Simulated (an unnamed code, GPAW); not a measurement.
# Ga2SSe under honeycomb SnS, AB in an electric field, part 2 of 3

How does Ga2SSe under honeycomb SnS, AB screen a perpendicular field?

GPAW 26.7.0 and the unnamed code; unnamed-code plane waves; layer without images along its normal, relaxation of atoms and in-plane cell, with D3(BJ) dispersion; PAW set soft_1 (the session's first sound run).

So far. Step 2 (Relaxation): The relaxation lowered the energy of the cell by 0.120 eV.

**3. The slab's potential**

The work function is the vacuum plateau of the electrostatic potential less the Fermi level; a dipole layer lets the two faces have plateaus of their own.

This step: GPAW, PAW setups; slab in vacuum (GPAW 26.7.0).

The cell differs from the one that the last finished run ended in (c 41.679 → 27.196 Å).

File run.py:

```python
import json
import numpy as np
from ase import Atoms
from gpaw import GPAW, PW

slab = Atoms(
    ['Se', 'Ga', 'Ga', 'S', 'S', 'Sn'],
    positions=[
        [0.00000, 2.13136, 9.00000],
        [0.00000, -0.00000, 10.21724],
        [0.00000, -0.00000, 12.66543],
        [0.00000, 2.13136, 13.70575],
        [0.00000, -0.00000, 16.71757],
        [1.84581, 1.06568, 18.19565]],
    cell=[[3.69162, -0.0, 0.0], [-1.84581, 3.19704, -0.0], [0.0, -0.0, 27.1956]],
    pbc=[True, True, False])

slab.calc = GPAW(mode=PW(400), xc='PBE', kpts={'size': (9, 9, 1), 'gamma': True},
                 occupations={'name': 'fermi-dirac', 'width': 0.05}, nbands='200%',
                 convergence={'density': 1e-05}, maxiter=200,
                 poissonsolver={'dipolelayer': 'xy'},
                 symmetry={'tolerance': 1e-3}, txt='slab.txt')
result = {}
energy = slab.get_potential_energy()
fermi = slab.calc.get_fermi_level()
v = slab.calc.get_electrostatic_potential().mean((0, 1)) - fermi
n = slab.calc.get_pseudo_density().mean((0, 1))
L = slab.cell[2, 2]
z = np.arange(len(v)) * L / len(v)
low, high = slab.positions[:, 2].min(), slab.positions[:, 2].max()
below, above = np.interp([low - 6.8, high + 6.8], z, v)
slopes = [np.interp(x, z, np.gradient(v, z)) for x in (low - 6.8, high + 6.8)]
eps = np.array([[slab.calc.get_eigenvalues(k, s) for k in range(len(slab.calc.get_ibz_k_points()))]
                for s in range(slab.calc.get_number_of_spins())]) - fermi
top, bottom = eps[eps < 0].max(), eps[eps > 0].min()
dipole = slab.get_dipole_moment()[2]
print(f'energy {energy:.4f} eV, Fermi level {fermi:.4f} eV, dipole {dipole:.5f} e A')
print(f'potential 6.8 A off the faces, from the Fermi level: lower {below:.4f} eV, upper {above:.4f} eV')
print(f'slope of the potential there: lower {slopes[0]:.5f}, upper {slopes[1]:.5f} eV/A')
print(f'nearest levels on the mesh: {top:.4f} and {bottom:.4f} eV')
print('magnetic moment', round(slab.get_magnetic_moment(), 3))
result.update(energy=energy, fermi=fermi, dipole=dipole, below=below, above=above, slopes=slopes, edges=[top, bottom],
              z=z.tolist(), v=v.tolist(), n=n.tolist(), positions=slab.positions.tolist(),
              forces=slab.get_forces(apply_constraint=False).tolist(), moments=slab.get_magnetic_moments().tolist())
json.dump(result, open('result.json', 'w'))
```

Run with:

```console
> OMP_NUM_THREADS=1 OPENBLAS_NUM_THREADS=1 python run.py
```

The program printed:

```text
energy -24.4532 eV, Fermi level -0.1791 eV, dipole 0.05175 e A
potential 6.8 A off the faces, from the Fermi level: lower 4.9119 eV, upper 4.1135 eV
slope of the potential there: lower 0.00004, upper -0.00000 eV/A
nearest levels on the mesh: -0.7979 and 0.7876 eV
magnetic moment 0.0
```

Numbers from this step:

```
dipole along the normal                    : 0.05175 e·Å
levels nearest the Fermi level on the mesh : -0.7979, 0.7876 eV from the Fermi level
upper work function                        : 4.113 eV
lower work function                        : 4.912 eV
upper ionisation energy                    : 4.911 eV
```

The electrostatic potential energy of an electron (without an applied field's), less the Fermi level, planar mean oscillates, so the rows of the table below give means over windows of 1.89 Å about each position, cut where the curve ends. Its maxima inside the range that stand out by 2 % of the span (Å: eV): 9.7: -7.59, 11.4: 1.81, 13.2: -9.22, 15.2: 4.43, 17.4: -5.69. Its minima: 9.1: -16.5, 10.1: -10.1, 12.7: -10.6, 13.7: -14.9, 16.7: -13.8, 18.2: -16.6.

The electrostatic potential energy of an electron (without an applied field's), less the Fermi level, planar mean by z; means over each step:

| z (Å) | electrostatic potential energy of an electron (without an applied field's), less the Fermi level, planar mean (eV) |
| --- | --- |
| 0.94 | 4.87 |
| 2.83 | 4.91 |
| 4.73 | 4.91 |
| 6.62 | 4.80 |
| 8.51 | -5.44 |
| 10.40 | -5.59 |
| 12.29 | -4.86 |
| 14.18 | -4.57 |
| 16.07 | -2.60 |
| 17.96 | -10.3 |
| 19.85 | 2.43 |
| 21.74 | 4.10 |
| 23.62 | 4.11 |
| 25.52 | 4.11 |

The pseudo valence density, planar mean oscillates, so the rows of the table below give means over windows of 1 Å about each position, cut where the curve ends. Its maxima inside the range that stand out by 2 % of the span (Å: e/Å³): 8.6: 0.320, 9.5: 0.421, 10.8: 0.159, 12.1: 0.161, 13.4: 0.434, 18.1: 1.20. Its minima: 9.1: 0.218, 10.4: 0.0559, 11.4: 0.104, 12.5: 0.0696, 15.3: 0.0417.

Pseudo valence density, planar mean against z; means over each step:

| z (Å) | pseudo valence density, planar mean (e/Å³) |
| --- | --- |
| 5 | 2.6e-5 |
| 6 | 4.4e-4 |
| 7 | 0.00866 |
| 8 | 0.130 |
| 9 | 0.299 |
| 10 | 0.204 |
| 11 | 0.127 |
| 12 | 0.128 |
| 13 | 0.266 |
| 14 | 0.302 |
| 15 | 0.0721 |
| 16 | 0.191 |
| 17 | 0.360 |
| 18 | 0.835 |
| 19 | 0.271 |
| 20 | 0.0240 |
| 21 | 0.00193 |
| 22 | 1.5e-4 |
| 23 | 1.2e-5 |

Force by atom:

| atom | x (eV/Å) | y (eV/Å) | z (eV/Å) | size |
| --- | --- | --- | --- | --- |
| Se1 | 0.000 | 0.000 | -0.205 | 0.205 |
| Ga2 | 0.000 | 0.000 | 0.005 | 0.005 |
| Ga3 | 0.000 | 0.000 | -0.097 | 0.097 |
| S4 | 0.000 | 0.000 | 0.146 | 0.146 |
| S5 | 0.000 | 0.000 | 0.070 | 0.070 |
| Sn6 | 0.000 | 0.000 | 0.081 | 0.081 |

The layer is gapped, so the Fermi level lies somewhere inside the gap, set by smearing and numerics, and these work functions are no property of the material; the band edges below the vacuum level are. The potential is flat to 4.0e-5 eV/Å where it is read, so the vacuum is wide enough. The geometry is the other program's minimum (found with a dispersion term); here the largest force on a free atom is 0.21 eV/Å.

**4. Field on**

A uniform field along the normal polarises the slab; the atoms stay fixed, so this is the electronic response alone.

run.py: that of step 3 with these lines changed.

```diff
@@ -4,2 +4,3 @@
 from gpaw import GPAW, PW
+from gpaw.external import ConstantElectricField
 
@@ -21,2 +22,3 @@
                  poissonsolver={'dipolelayer': 'xy'},
+                 external=ConstantElectricField(-0.2, [0, 0, 1]),
                  symmetry={'tolerance': 1e-3}, txt='slab.txt')
```

The program printed:

```text
energy -24.4566 eV, Fermi level -0.2411 eV, dipole -0.08631 e A
potential 6.8 A off the faces, from the Fermi level: lower 3.9262 eV, upper 5.2494 eV
slope of the potential there: lower 0.00004, upper 0.00001 eV/A
nearest levels on the mesh: -0.7044 and 0.6929 eV
magnetic moment 0.0
```

Numbers from this step:

- dipole along the normal: -0.08631 e·Å
- levels nearest the Fermi level on the mesh: -0.7044, 0.6929 eV from the Fermi level
- potential below the slab, the applied field's own ramp left out: 3.926 eV from the Fermi level
- potential above the slab, the applied field's own ramp left out: 5.249 eV from the Fermi level

The electrostatic potential energy of an electron (without an applied field's), less the Fermi level, planar mean oscillates, so the rows of the table below give means over windows of 1.89 Å about each position, cut where the curve ends. Its maxima inside the range that stand out by 2 % of the span (Å: eV): 9.7: -8.21, 11.4: 1.51, 13.2: -9.21, 15.2: 4.76, 17.4: -5.03, 26.8: 5.25. Its minima: 9.1: -17.3, 10.1: -10.7, 12.7: -10.6, 13.7: -14.8, 16.7: -13.3, 18.2: -15.8.

Electrostatic potential energy of an electron (without an applied field's), less the Fermi level, planar mean against z; means over each step:

| z (Å) | electrostatic potential energy of an electron (without an applied field's), less the Fermi level, planar mean (eV) |
| --- | --- |
| 0.94 | 3.99 |
| 2.83 | 3.93 |
| 4.73 | 3.93 |
| 6.62 | 3.82 |
| 8.51 | -6.28 |
| 10.40 | -6.08 |
| 12.29 | -5.01 |
| 14.18 | -4.39 |
| 16.07 | -2.16 |
| 17.96 | -9.49 |
| 19.85 | 3.50 |
| 21.74 | 5.23 |
| 23.62 | 5.25 |
| 25.52 | 5.25 |

Force by atom:

| atom | x (eV/Å) | y (eV/Å) | z (eV/Å) | size |
| --- | --- | --- | --- | --- |
| Se1 | 0.000 | 0.000 | -0.175 | 0.175 |
| Ga2 | 0.000 | 0.000 | -0.026 | 0.026 |
| Ga3 | 0.000 | 0.000 | -0.135 | 0.135 |
| S4 | 0.000 | 0.000 | 0.185 | 0.185 |
| S5 | 0.000 | 0.000 | 0.101 | 0.101 |
| Sn6 | 0.000 | 0.000 | 0.049 | 0.049 |

The dipole is now -0.0863 e Å, against 0.052 in the run without a field.

**5. Field on**

run.py: that of step 4 with these lines changed.

```diff
@@ -22,3 +22,3 @@
                  poissonsolver={'dipolelayer': 'xy'},
-                 external=ConstantElectricField(-0.2, [0, 0, 1]),
+                 external=ConstantElectricField(-0.1, [0, 0, 1]),
                  symmetry={'tolerance': 1e-3}, txt='slab.txt')
```

The program printed:

```text
energy -24.4514 eV, Fermi level -0.2100 eV, dipole -0.01705 e A
potential 6.8 A off the faces, from the Fermi level: lower 4.4190 eV, upper 4.6803 eV
slope of the potential there: lower 0.00004, upper 0.00000 eV/A
nearest levels on the mesh: -0.7521 and 0.7412 eV
magnetic moment 0.0
```

This step gave:

```
dipole along the normal                                         : -0.01705 e·Å
levels nearest the Fermi level on the mesh                      : -0.7521, 0.7412 eV from the Fermi level
potential below the slab, the applied field's own ramp left out : 4.419 eV from the Fermi level
potential above the slab, the applied field's own ramp left out : 4.680 eV from the Fermi level
```

The electrostatic potential energy of an electron (without an applied field's), less the Fermi level, planar mean oscillates, so the rows of the table below give means over windows of 1.89 Å about each position, cut where the curve ends. Its maxima inside the range that stand out by 2 % of the span (Å: eV): 9.7: -7.90, 11.4: 1.66, 13.2: -9.22, 15.2: 4.60, 17.4: -5.36. Its minima: 9.1: -16.9, 10.1: -10.4, 12.7: -10.6, 13.7: -14.9, 16.7: -13.6, 18.2: -16.2.

Electrostatic potential energy of an electron (without an applied field's), less the Fermi level, planar mean against z; means over each step:

z (Å), electrostatic potential energy of an electron (without an applied field's), less the Fermi level, planar mean (eV) and a bar from the least value:
```
     0.94        4.4 #############################
     2.83        4.4 #############################
     4.73        4.4 #############################
     6.62        4.3 #############################
     8.51       -5.9 ########
    10.40       -5.8 ########
    12.29       -4.9 ##########
    14.18       -4.5 ###########
    16.07       -2.4 ###############
    17.96       -9.9 
    19.85        3.0 ##########################
    21.74        4.7 ##############################
    23.62        4.7 ##############################
    25.52        4.7 ##############################
```

Force by atom:

| atom | x (eV/Å) | y (eV/Å) | z (eV/Å) | size |
| --- | --- | --- | --- | --- |
| Se1 | 0.000 | 0.000 | -0.190 | 0.190 |
| Ga2 | 0.000 | 0.000 | -0.010 | 0.010 |
| Ga3 | 0.000 | 0.000 | -0.116 | 0.116 |
| S4 | 0.000 | 0.000 | 0.166 | 0.166 |
| S5 | 0.000 | 0.000 | 0.085 | 0.085 |
| Sn6 | 0.000 | 0.000 | 0.065 | 0.065 |

The dipole is now -0.0170 e Å, against 0.052 in the run without a field.

**6. In a field**

run.py: that of step 5 with these lines changed.

```diff
@@ -22,3 +22,3 @@
                  poissonsolver={'dipolelayer': 'xy'},
-                 external=ConstantElectricField(-0.1, [0, 0, 1]),
+                 external=ConstantElectricField(-0.05, [0, 0, 1]),
                  symmetry={'tolerance': 1e-3}, txt='slab.txt')
```

The program printed:

```text
energy -24.4515 eV, Fermi level -0.1945 eV, dipole 0.01754 e A
potential 6.8 A off the faces, from the Fermi level: lower 4.6655 eV, upper 4.3964 eV
slope of the potential there: lower 0.00004, upper 0.00000 eV/A
nearest levels on the mesh: -0.7753 and 0.7645 eV
magnetic moment 0.0
```

**7. In a field**

run.py: that of step 6 with these lines changed.

```diff
@@ -22,3 +22,3 @@
                  poissonsolver={'dipolelayer': 'xy'},
-                 external=ConstantElectricField(-0.05, [0, 0, 1]),
+                 external=ConstantElectricField(0.05, [0, 0, 1]),
                  symmetry={'tolerance': 1e-3}, txt='slab.txt')
```

The program printed:

```text
energy -24.4567 eV, Fermi level -0.1635 eV, dipole 0.08661 e A
potential 6.8 A off the faces, from the Fermi level: lower 5.1584 eV, upper 3.8305 eV
slope of the potential there: lower 0.00004, upper 0.00000 eV/A
nearest levels on the mesh: -0.8201 and 0.8096 eV
magnetic moment 0.0
```

The electrostatic potential energy of an electron (without an applied field's), less the Fermi level, planar mean oscillates, so the rows of the table below give means over windows of 1 Å about each position, cut where the curve ends. Its maxima inside the range that stand out by 2 % of the span (Å: eV): 4.0: 5.16, 9.7: -7.44, 11.4: 1.88, 13.2: -9.23, 15.2: 4.35, 17.4: -5.85. Its minima: 9.1: -16.3, 10.1: -9.99, 12.7: -10.6, 13.7: -15.0, 16.7: -14.0, 18.2: -16.8.

The electrostatic potential energy of an electron (without an applied field's), less the Fermi level, planar mean by z; means over each step:

z (Å), electrostatic potential energy of an electron (without an applied field's), less the Fermi level, planar mean (eV) and a bar from the least value:
```
        0        4.9 ##############################
        1        5.2 ##############################
        2        5.2 ##############################
        3        5.2 ##############################
        4        5.2 ##############################
        5        5.2 ##############################
        6        5.1 ##############################
        7        5.0 ##############################
        8        1.9 #########################
        9      -12.0 ##
       10       -8.6 #######
       11       -1.0 ####################
       12       -2.2 ##################
       13      -10.2 #####
       14       -7.8 #########
       15        3.7 ############################
       16       -0.5 #####################
       17       -9.7 #####
       18      -13.1 
       19       -3.4 ################
       20        3.2 ###########################
       21        3.8 ############################
       22        3.8 ############################
       23        3.8 ############################
       24        3.8 ############################
       25        3.8 ############################
       26        3.8 ############################
       27        3.9 ############################
```

**8. Field on**

run.py: that of step 7 with these lines changed.

```diff
@@ -22,3 +22,3 @@
                  poissonsolver={'dipolelayer': 'xy'},
-                 external=ConstantElectricField(0.05, [0, 0, 1]),
+                 external=ConstantElectricField(0.1, [0, 0, 1]),
                  symmetry={'tolerance': 1e-3}, txt='slab.txt')
```

The program printed:

```text
energy -24.4619 eV, Fermi level -0.1478 eV, dipole 0.12107 e A
potential 6.8 A off the faces, from the Fermi level: lower 5.4045 eV, upper 3.5482 eV
slope of the potential there: lower 0.00004, upper -0.00000 eV/A
nearest levels on the mesh: -0.8416 and 0.8309 eV
magnetic moment 0.0
```

The dipole is now 0.121 e Å, against 0.052 in the run without a field.

**9. In a field**

run.py: that of step 8 with these lines changed.

```diff
@@ -22,3 +22,3 @@
                  poissonsolver={'dipolelayer': 'xy'},
-                 external=ConstantElectricField(0.1, [0, 0, 1]),
+                 external=ConstantElectricField(0.2, [0, 0, 1]),
                  symmetry={'tolerance': 1e-3}, txt='slab.txt')
```

The program printed:

```text
energy -24.4774 eV, Fermi level -0.1174 eV, dipole 0.19004 e A
potential 6.8 A off the faces, from the Fermi level: lower 5.8987 eV, upper 2.9850 eV
slope of the potential there: lower 0.00004, upper -0.00000 eV/A
nearest levels on the mesh: -0.8805 and 0.8711 eV
magnetic moment 0.0
```

The electrostatic potential energy of an electron (without an applied field's), less the Fermi level, planar mean oscillates, so the rows of the table below give means over windows of 1 Å about each position, cut where the curve ends. Its maxima inside the range that stand out by 2 % of the span (Å: eV): 3.9: 5.90, 9.7: -6.98, 11.4: 2.11, 13.2: -9.24, 15.2: 4.11, 17.4: -6.35. Its minima: 9.1: -15.8, 10.1: -9.60, 12.7: -10.5, 13.7: -15.1, 16.7: -14.4, 18.2: -17.4.

Table of electrostatic potential energy of an electron (without an applied field's), less the Fermi level, planar mean by z; means over each step:

| z (Å) | electrostatic potential energy of an electron (without an applied field's), less the Fermi level, planar mean (eV) |
| --- | --- |
| 0 | 5.35 |
| 1 | 5.90 |
| 2 | 5.90 |
| 3 | 5.90 |
| 4 | 5.90 |
| 5 | 5.90 |
| 6 | 5.89 |
| 7 | 5.71 |
| 8 | 2.63 |
| 9 | -11.5 |
| 10 | -8.19 |
| 11 | -0.679 |
| 12 | -2.08 |
| 13 | -10.2 |
| 14 | -7.94 |
| 15 | 3.50 |
| 16 | -0.763 |
| 17 | -10.2 |
| 18 | -13.7 |
| 19 | -4.13 |
| 20 | 2.35 |
| 21 | 2.94 |
| 22 | 2.98 |
| 23 | 2.98 |
| 24 | 2.98 |
| 25 | 2.98 |
| 26 | 2.99 |
| 27 | 3.23 |

The dipole is now 0.190 e Å, against 0.052 in the run without a field.

**10. In a field**

run.py: that of step 9 with these lines changed.

```diff
@@ -22,3 +22,3 @@
                  poissonsolver={'dipolelayer': 'xy'},
-                 external=ConstantElectricField(0.2, [0, 0, 1]),
+                 external=ConstantElectricField(0.3, [0, 0, 1]),
                  symmetry={'tolerance': 1e-3}, txt='slab.txt')
```

The program printed:

```text
energy -24.4999 eV, Fermi level -0.0852 eV, dipole 0.25901 e A
potential 6.8 A off the faces, from the Fermi level: lower 6.3922 eV, upper 2.4209 eV
slope of the potential there: lower 0.00003, upper -0.00000 eV/A
nearest levels on the mesh: -0.9164 and 0.9037 eV
magnetic moment 0.0
```

(Part 2 of 3 ends here.)

[Logs are printed without paths, hosts, clocks, repeated set-up lines and the standing remarks that a program may print on its own settings, such as how far it seeks lower states.]

[Hosts, paths, dates, database ids (printed as entryN), source tags and the programs' standing remarks are cut or masked in the printed files.]
